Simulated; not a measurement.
# Mg on Cu(100): change of the work function, part 2 of 3

How does Mg on the hollow site change the work function of Cu(100) as the layer fills?

Plane-wave DFT, PBE, built-in PAW.

So far, work function, upper face (eV): step 2 (the clean slab) 4.57.

## (3) Adsorbate added, k-mesh 4×4×1, coverage 0.111 ML

System of this step: Mg/Cu(100). The cell holds 37 atoms: 36 Cu and 1 Mg. Its edges and angles: a = 7.658 Å, b = 7.658 Å, c = 25.574 Å, α = 90.0°, β = 90.0°, γ = 90.0°. Vacuum lies along c.

The clean slab as it ended is repeated in the plane and the adsorbate is set on one face; the cell's size fixes the coverage, and the k-mesh shrinks with it to keep the sampling density about even. Adsorbate and upper layers relax, since the dipole depends on the height.

The input, input.yaml:

```yaml
crystal:
  lattice:
    - [7.6579664403, 0.0, 0.0]
    - [0.0, 7.6579664403, 0.0]
    - [0.0, 0.0, 25.5740669892]
  atoms:
    - { symbol: Cu, position: [0.1666666667, 0.1666666667, 0.3519189968] }
    - { symbol: Cu, position: [0.0, 0.0, 0.4224983068] }
    - { symbol: Cu, position: [0.1666666667, 0.1666666667, 0.4943026828] }
    - { symbol: Cu, position: [0.0, 0.0, 0.5637730383] }
    - { symbol: Cu, position: [0.1666666667, 0.5, 0.3519189968] }
    - { symbol: Cu, position: [0.0, 0.3333333333, 0.4224983068] }
    - { symbol: Cu, position: [0.1666666667, 0.5, 0.4943026828] }
    - { symbol: Cu, position: [0.0, 0.3333333333, 0.5637730383] }
    - { symbol: Cu, position: [0.1666666667, 0.8333333333, 0.3519189968] }
    - { symbol: Cu, position: [0.0, 0.6666666667, 0.4224983068] }
    - { symbol: Cu, position: [0.1666666667, 0.8333333333, 0.4943026828] }
    - { symbol: Cu, position: [0.0, 0.6666666667, 0.5637730383] }
    - { symbol: Cu, position: [0.5, 0.1666666667, 0.3519189968] }
    - { symbol: Cu, position: [0.3333333333, 0.0, 0.4224983068] }
    - { symbol: Cu, position: [0.5, 0.1666666667, 0.4943026828] }
    - { symbol: Cu, position: [0.3333333333, 0.0, 0.5637730383] }
    - { symbol: Cu, position: [0.5, 0.5, 0.3519189968] }
    - { symbol: Cu, position: [0.3333333333, 0.3333333333, 0.4224983068] }
    - { symbol: Cu, position: [0.5, 0.5, 0.4943026828] }
    - { symbol: Cu, position: [0.3333333333, 0.3333333333, 0.5637730383] }
    - { symbol: Cu, position: [0.5, 0.8333333333, 0.3519189968] }
    - { symbol: Cu, position: [0.3333333333, 0.6666666667, 0.4224983068] }
    - { symbol: Cu, position: [0.5, 0.8333333333, 0.4943026828] }
    - { symbol: Cu, position: [0.3333333333, 0.6666666667, 0.5637730383] }
    - { symbol: Cu, position: [0.8333333333, 0.1666666667, 0.3519189968] }
    - { symbol: Cu, position: [0.6666666667, 0.0, 0.4224983068] }
    - { symbol: Cu, position: [0.8333333333, 0.1666666667, 0.4943026828] }
    - { symbol: Cu, position: [0.6666666667, 0.0, 0.5637730383] }
    - { symbol: Cu, position: [0.8333333333, 0.5, 0.3519189968] }
    - { symbol: Cu, position: [0.6666666667, 0.3333333333, 0.4224983068] }
    - { symbol: Cu, position: [0.8333333333, 0.5, 0.4943026828] }
    - { symbol: Cu, position: [0.6666666667, 0.3333333333, 0.5637730383] }
    - { symbol: Cu, position: [0.8333333333, 0.8333333333, 0.3519189968] }
    - { symbol: Cu, position: [0.6666666667, 0.6666666667, 0.4224983068] }
    - { symbol: Cu, position: [0.8333333333, 0.8333333333, 0.4943026828] }
    - { symbol: Cu, position: [0.6666666667, 0.6666666667, 0.5637730383] }
    - { symbol: Mg, position: [0.1666666667, 0.1666666667, 0.6480810032] }
kpoints:
  mp_grid: { grid: [4, 4, 1] }
hamiltonian:
  xc: pbe
scf:
  occupations: { method: fermi_dirac, width: 0.1 }
  convergence: { dr2_threshold: 1.0e-08 }
efield:
  axis: 3
  dipole_correction: true
  ramp_position: 0.97
  ramp_width: 0.06
relax:
  f_tol: 0.02
  max_steps: 60
  constraints:
    - { sites: [0, 1, 4, 5, 8, 9, 12, 13, 16, 17, 20, 21, 24, 25, 28, 29, 32, 33] }
output:
  write_potential: true
  write_density: true
  volumetric_format: npy
```

The run is started by

```
$ dft run input.yaml --threads 4 --pin off --max-ram 16384MiB --backend cpu --events-out ev --progress --plain --runs-dir out
```

Numbers of over 12 decimals in the logs are rounded to 6 here.

Output:

```text
[...]
Crystal: 37 atoms, lattice volume = 1499.777 Å³
Basis set: ecut = 420 eV, 29305 PW (Γ), exchange–correlation on 108×108×360 points (8 copies of the dense FFT grid, shifted against one another)
Bands: 417, of which v1, the nominal top of the filled ones, is band 347 counted from 1 (346 counted from 0)
Symmetry: 8 space group operations
[...]
k-points: 6 of 16
[...]
SCF iter   1: F=—  HF=-240419.325177 eV  |F-HF|=—  |Δ(HF+E_count)|=         —  Δρ=1.54e-3  dr2=7.21e-2  ethr=1.77e-3  p=0.293 e·Å  D=3.54e-2 V/Å  ΔV_dip=-0.90 eV  dr2_dipole=5.31e-7  V_vac-E_F(+/−)=3.55/4.46 eV  ⟨swp⟩=7.3  Hψ=10378  notcnv=0  defer=197
[...]
SCF iter  12: F=-240419.360584 eV  HF=-240419.360584 eV  |F-HF|=2.62e-8  |Δ(HF+E_count)|=   1.03e-7  Δρ=8.22e-7  dr2=6.94e-9  ethr=1.44e-12  p=0.297 e·Å  D=3.58e-2 V/Å  ΔV_dip=-0.92 eV  dr2_dipole=4.69e-12  V_vac-E_F(+/−)=3.58/4.50 eV  ⟨swp⟩=9.7  Hψ=16312  notcnv=0
SCF 1 converged in 12 iterations: F = -240419.360584 eV  dr2 = 6.94e-9
[...]
relax step   1: F+E_penalty+E_count = -240419.36058370 eV  Δ(F+E_penalty+E_count) = +0.000e0 eV  max|allowed force component| = 6.891e-1 eV/Å  Δτ_max = 0.0000 Å  (12 SCF iters, accepted)
[...]
SCF iter  11: F=-240419.441427 eV  HF=-240419.441427 eV  |F-HF|=1.97e-8  |Δ(HF+E_count)|=   3.91e-8  Δρ=4.03e-7  dr2=1.89e-9  ethr=1.44e-12  p=0.295 e·Å  D=3.56e-2 V/Å  ΔV_dip=-0.91 eV  dr2_dipole=3.12e-11  V_vac-E_F(+/−)=3.60/4.51 eV  ⟨swp⟩=6.8  Hψ=15870  notcnv=0
SCF 2 converged in 11 iterations: F = -240419.441427 eV  dr2 = 1.89e-9
[...]
relax step   2: F+E_penalty+E_count = -240419.44142742 eV  Δ(F+E_penalty+E_count) = -8.084e-2 eV  max|allowed force component| = 3.111e-1 eV/Å  Δτ_max = 0.1442 Å  (11 SCF iters, accepted)
SCF iter   1: F=—  HF=-240419.462302 eV  |F-HF|=—  |Δ(HF+E_count)|=         —  Δρ=8.55e-4  dr2=1.20e-2  ethr=1.26e-5  p=0.295 e·Å  D=3.56e-2 V/Å  ΔV_dip=-0.91 eV  dr2_dipole=7.03e-4  V_vac-E_F(+/−)=3.60/4.51 eV  ⟨swp⟩=6.7  Hψ=8945  notcnv=0  defer=266
[...]
SCF iter  11: F=-240419.460308 eV  HF=-240419.460308 eV  |F-HF|=2.03e-8  |Δ(HF+E_count)|=   4.90e-8  Δρ=5.11e-7  dr2=2.65e-9  ethr=1.44e-12  p=0.290 e·Å  D=3.50e-2 V/Å  ΔV_dip=-0.90 eV  dr2_dipole=4.86e-11  V_vac-E_F(+/−)=3.62/4.51 eV  ⟨swp⟩=9.3  Hψ=16009  notcnv=0
SCF 3 converged in 11 iterations: F = -240419.460308 eV  dr2 = 2.65e-9
relax step   3: F+E_penalty+E_count = -240419.46030767 eV  Δ(F+E_penalty+E_count) = -1.888e-2 eV  max|allowed force component| = 1.232e-1 eV/Å  Δτ_max = 0.1146 Å  (11 SCF iters, accepted)
SCF iter   1: F=—  HF=-240419.462253 eV  |F-HF|=—  |Δ(HF+E_count)|=         —  Δρ=3.02e-4  dr2=9.97e-4  ethr=1.01e-6  p=0.290 e·Å  D=3.50e-2 V/Å  ΔV_dip=-0.90 eV  dr2_dipole=7.54e-6  V_vac-E_F(+/−)=3.62/4.51 eV  ⟨swp⟩=5.3  Hψ=7000  notcnv=0  defer=263
[...]
SCF iter   9: F=-240419.462752 eV  HF=-240419.462752 eV  |F-HF|=4.62e-8  |Δ(HF+E_count)|=   1.86e-8  Δρ=5.43e-7  dr2=4.23e-9  ethr=1.44e-12  p=0.291 e·Å  D=3.52e-2 V/Å  ΔV_dip=-0.90 eV  dr2_dipole=3.79e-10  V_vac-E_F(+/−)=3.61/4.51 eV  ⟨swp⟩=8.3  Hψ=17702  notcnv=0
SCF 4 converged in 9 iterations: F = -240419.462752 eV  dr2 = 4.23e-9
relax step   4: F+E_penalty+E_count = -240419.46275238 eV  Δ(F+E_penalty+E_count) = -2.445e-3 eV  max|allowed force component| = 9.281e-3 eV/Å  Δτ_max = 0.0259 Å  (9 SCF iters, accepted)
NSCF: frozen V_eff on 6 k-points
the search or the solves at the SCF's close seem to have found levels that the self-consistency loop had missed (the run counts 5). By its estimate they hold under 1e-12 electrons; where the run keeps them, the occupations were computed again with them
WARN: The input density's exchange-correlation potential varies sharply where the density is thin. Do not read a vacuum level from v_tot or v_xc, or from such a field of the output density. On a cell that repeats whose density bears no net charge and no dipole along the vacuum's axis use v_es (v_loc + v_h of the components); under efield.dipole_correction with no amplitude use v_es + v_field, which holds any external [...]
SCF converged after 9 iterations
Free energy (F): -240419.462752 eV
[...]
Internal energy: -240419.037229 eV  (E = F + TS)
E sigma→0 (E₀):  -240419.249991 eV
Entropy (-TS):   -0.425523 eV (-11.501 meV/atom)
Fermi energy:    2.021378 eV
Dipole field:    D = 0.035160 V/Å  (p = 0.291414 e·Å, saw-weighted, corrected)
Work function:   Φ+ = 3.6137 eV   Φ− = 4.5129 eV
[...]
--- Forces (eV/Å), atoms counted from 1 ---
  atom   1  Cu     0.00000000     0.00000000     0.11602141
  atom   2  Cu    -0.01924973    -0.01924973    -0.13012451
  atom   3  Cu     0.00000000     0.00000000    -0.00533798
  atom   4  Cu    -0.00410382    -0.00410382    -0.00030128
  atom   5  Cu     0.00000000    -0.02227939     0.12117976
  atom   6  Cu    -0.01924973     0.01924973    -0.13012451
  atom   7  Cu     0.00000000    -0.00894037     0.00185796
  atom   8  Cu    -0.00410382     0.00410382    -0.00030128
  atom   9  Cu     0.00000000     0.02227939     0.12117976
  atom  10  Cu     0.00348420     0.00000000    -0.11183715
  atom  11  Cu     0.00000000     0.00894037     0.00185796
  atom  12  Cu     0.00727451     0.00000000    -0.00032257
  atom  13  Cu    -0.02227939     0.00000000     0.12117976
  atom  14  Cu     0.01924973    -0.01924973    -0.13012451
  atom  15  Cu    -0.00894037     0.00000000     0.00185796
  atom  16  Cu     0.00410382    -0.00410382    -0.00030128
  atom  17  Cu    -0.01590428    -0.01590428     0.12292063
  atom  18  Cu     0.01924973     0.01924973    -0.13012451
  atom  19  Cu    -0.00227818    -0.00227818    -0.00199600
  atom  20  Cu     0.00410382     0.00410382    -0.00030128
  atom  21  Cu    -0.01590428     0.01590428     0.12292063
  atom  22  Cu    -0.00348420     0.00000000    -0.11183715
  atom  23  Cu    -0.00227818     0.00227818    -0.00199600
  atom  24  Cu    -0.00727451     0.00000000    -0.00032257
  atom  25  Cu     0.02227939     0.00000000     0.12117976
  atom  26  Cu     0.00000000     0.00348420    -0.11183715
  atom  27  Cu     0.00894037     0.00000000     0.00185796
  atom  28  Cu     0.00000000     0.00727451    -0.00032257
  atom  29  Cu     0.01590428    -0.01590428     0.12292063
  atom  30  Cu     0.00000000    -0.00348420    -0.11183715
  atom  31  Cu     0.00227818    -0.00227818    -0.00199600
  atom  32  Cu     0.00000000    -0.00727451    -0.00032257
  atom  33  Cu     0.01590428     0.01590428     0.12292063
  atom  34  Cu    -0.00000000     0.00000000    -0.12224514
  atom  35  Cu     0.00227818     0.00227818    -0.00199600
  atom  36  Cu    -0.00000000     0.00000000    -0.00327444
  atom  37  Mg     0.00000000     0.00000000     0.00928145
  max |Σ_I F_I| component: 4.73e-5 eV/Å
--- Band table (eV; the first three rows and the last of 6) ---
  k-point 0: bands = [... 343 lower, 0.8810, 1.3858, 1.3858, 1.5102, 1.5362, 2.1088, 2.1088, 2.1408, ... 66 higher]
  k-point 1: bands = [... 343 lower, 1.3417, 1.3724, 1.6573, 1.7774, 1.8196, 1.8242, 2.1079, 2.4405, ... 66 higher]
  k-point 2: bands = [... 343 lower, 1.6429, 1.6896, 1.9118, 1.9819, 2.1354, 2.1530, 2.3617, 2.3639, ... 66 higher]
  k-point 5: bands = [... 343 lower, 2.2508, 2.2511, 2.2562, 2.2562, 2.2577, 2.2581, 2.7760, 2.7760, ... 66 higher]
--- Relaxed structure (4 steps of the walk, 4 accepted, 0 SCFs on fresh bases) ---
  F+E_penalty+E_count = -240419.46275238 eV   max|allowed force component| = 9.281e-3 eV/Å
  atoms:
    - { symbol: Cu, position: [0.166667, 0.166667, 0.351919] }
    - { symbol: Cu, position: [1.6666659794015235e-11, 1.6666659794015235e-11, 0.4224983068] }
    - { symbol: Cu, position: [0.166667, 0.166667, 0.493153] }
    - { symbol: Cu, position: [-0.00144817, -0.00144817, 0.564509] }
    - { symbol: Cu, position: [0.166667, 0.500000, 0.351919] }
    - { symbol: Cu, position: [1.6666659794015235e-11, 0.333333, 0.4224983068] }
    - { symbol: Cu, position: [0.166667, 0.499615, 0.494227] }
    - { symbol: Cu, position: [-0.00144817, 0.334782, 0.564509] }
    - { symbol: Cu, position: [0.166667, 0.833333, 0.351919] }
    - { symbol: Cu, position: [1.6666659794015235e-11, 0.666667, 0.4224983068] }
    - { symbol: Cu, position: [0.166667, 0.833718, 0.494227] }
    - { symbol: Cu, position: [0.00021418, 0.666667, 0.564137] }
    - { symbol: Cu, position: [0.500000, 0.166667, 0.351919] }
    - { symbol: Cu, position: [0.333333, 1.6666659794015235e-11, 0.4224983068] }
    - { symbol: Cu, position: [0.499615, 0.166667, 0.494227] }
    - { symbol: Cu, position: [0.334782, -0.00144817, 0.564509] }
    - { symbol: Cu, position: [0.500000, 0.500000, 0.351919] }
    - { symbol: Cu, position: [0.333333, 0.333333, 0.4224983068] }
    - { symbol: Cu, position: [0.499885, 0.499885, 0.494372] }
    - { symbol: Cu, position: [0.334782, 0.334782, 0.564509] }
    - { symbol: Cu, position: [0.500000, 0.833333, 0.351919] }
    - { symbol: Cu, position: [0.333333, 0.666667, 0.4224983068] }
    - { symbol: Cu, position: [0.499885, 0.833449, 0.494372] }
    - { symbol: Cu, position: [0.333119, 0.666667, 0.564137] }
    - { symbol: Cu, position: [0.833333, 0.166667, 0.351919] }
    - { symbol: Cu, position: [0.666667, 1.6666659794015235e-11, 0.4224983068] }
    - { symbol: Cu, position: [0.833718, 0.166667, 0.494227] }
    - { symbol: Cu, position: [0.666667, 0.00021418, 0.564137] }
    - { symbol: Cu, position: [0.833333, 0.500000, 0.351919] }
    - { symbol: Cu, position: [0.666667, 0.333333, 0.4224983068] }
    - { symbol: Cu, position: [0.833449, 0.499885, 0.494372] }
    - { symbol: Cu, position: [0.666667, 0.333119, 0.564137] }
    - { symbol: Cu, position: [0.833333, 0.833333, 0.351919] }
    - { symbol: Cu, position: [0.666667, 0.666667, 0.4224983068] }
    - { symbol: Cu, position: [0.833449, 0.833449, 0.494372] }
    - { symbol: Cu, position: [0.666667, 0.666667, 0.563688] }
    - { symbol: Mg, position: [0.166667, 0.166667, 0.638976] }
```

Run time: 16 min. Hardware: 4 threads of Arm Neoverse V1, shared host; peak memory 11 GiB; 62 min of CPU time.

Step by step:

```
step  energy less that of the first step (eV)  largest force component (eV/Å)
   1                                   0.0000                          0.6891
   2                                  -0.0808                          0.3111
   3                                  -0.0997                          0.1232
   4                                  -0.1022                          0.0093
```

Forces are held to the 8 operations that the run works with; a distortion that breaks them can't arise in this run.

The atoms that moved most (Å):

```
atom      dx      dy      dz  length
Mg37   0.000   0.000  -0.233   0.233
 Cu3   0.000   0.000  -0.029   0.029
Cu20   0.011   0.011   0.019   0.025
Cu16   0.011  -0.011   0.019   0.025
 Cu8  -0.011   0.011   0.019   0.025
 Cu4  -0.011  -0.011   0.019   0.025
Cu32   0.000  -0.002   0.009   0.009
Cu24  -0.002   0.000   0.009   0.009
```

The relaxed structure:

```xyz
37
Lattice="7.6580 0.0000 0.0000 0.0000 7.6580 0.0000 0.0000 0.0000 25.5741" Properties=species:S:1:pos:R:3
Cu    1.2763    1.2763    9.0000
Cu    0.0000    0.0000   10.8050
Cu    1.2763    1.2763   12.6119
Cu   -0.0111   -0.0111   14.4368
Cu    1.2763    3.8290    9.0000
Cu    0.0000    2.5527   10.8050
Cu    1.2763    3.8260   12.6394
Cu   -0.0111    2.5637   14.4368
Cu    1.2763    6.3816    9.0000
Cu    0.0000    5.1053   10.8050
Cu    1.2763    6.3846   12.6394
Cu    0.0016    5.1053   14.4273
Cu    3.8290    1.2763    9.0000
Cu    2.5527    0.0000   10.8050
Cu    3.8260    1.2763   12.6394
Cu    2.5637   -0.0111   14.4368
Cu    3.8290    3.8290    9.0000
Cu    2.5527    2.5527   10.8050
Cu    3.8281    3.8281   12.6431
Cu    2.5637    2.5637   14.4368
Cu    3.8290    6.3816    9.0000
Cu    2.5527    5.1053   10.8050
Cu    3.8281    6.3825   12.6431
Cu    2.5510    5.1053   14.4273
Cu    6.3816    1.2763    9.0000
Cu    5.1053    0.0000   10.8050
Cu    6.3846    1.2763   12.6394
Cu    5.1053    0.0016   14.4273
Cu    6.3816    3.8290    9.0000
Cu    5.1053    2.5527   10.8050
Cu    6.3825    3.8281   12.6431
Cu    5.1053    2.5510   14.4273
Cu    6.3816    6.3816    9.0000
Cu    5.1053    5.1053   10.8050
Cu    6.3825    6.3825   12.6431
Cu    5.1053    5.1053   14.4158
Mg    1.2763    1.2763   16.3412
```

This step gave:

```yaml
energy_at_zero_smearing: -240419.2500 eV
work_function_upper_face: 3.614 eV
work_function_lower_face: 4.513 eV
dipole_along_the_normal: 0.2914 e·Å
step_between_the_vacuum_levels: -0.8992 eV
```

Running mean over 1.805 Å of the planar mean; the ramp of the sawtooth is left out. The electron's electrostatic potential energy less the Fermi level by z:

z (Å), electron's electrostatic potential energy less the Fermi level (eV) and a bar from the least value:
```
      3.0       4.51 ##############################
      3.5       4.51 ##############################
      4.0       4.51 ##############################
      4.5       4.51 ##############################
      5.0       4.51 ##############################
      5.5       4.50 ##############################
      6.0       4.48 ##############################
      6.5       4.38 ##############################
      7.0       4.04 #############################
      7.5       2.65 ##########################
      8.0      -1.48 #################
      8.5      -6.22 ######
      9.0      -8.32 #
      9.5      -8.65 
     10.0      -8.74 
     10.5      -8.80 
     11.0      -8.75 
     11.5      -8.58 #
     12.0      -8.59 #
     12.5      -8.77 
     13.0      -8.86 
     13.5      -8.87 
     14.0      -8.75 
     14.5      -8.31 #
     15.0      -5.96 #######
     15.5      -1.69 ################
     16.0       1.45 #######################
     16.5       2.27 #########################
     17.0       2.62 ##########################
     17.5       3.13 ###########################
     18.0       3.43 ############################
     18.5       3.55 ############################
     19.0       3.59 ############################
     19.5       3.61 ############################
     20.0       3.61 ############################
     20.5       3.61 ############################
     21.0       3.61 ############################
     21.5       3.61 ############################
     22.0       3.61 ############################
     22.5       3.61 ############################
```

The relaxation took 4 steps and lowered the energy by 0.10 eV; the largest force on the free atoms ends at 0.0093 eV/Å.

The covered face has 3.61 eV, -0.96 eV against the clean one; the bare back face has moved by -0.07 eV, a measure of how thin the slab is.

(Continued in part 3 of 3.)

[Logs are printed without paths, hosts, clocks, repeated set-up lines and the standing remarks that a program may print on its own settings, such as how far it seeks lower states.]

[Hosts, paths, dates, database ids (printed as entryN), source tags and the programs' standing remarks are cut or masked in the printed files.]

[Maps of the electrostatic potential energy from the program leave out the sawtooth potential of an applied field or a dipole correction, so their vacuum need not be flat; planar profiles and work functions include it.]
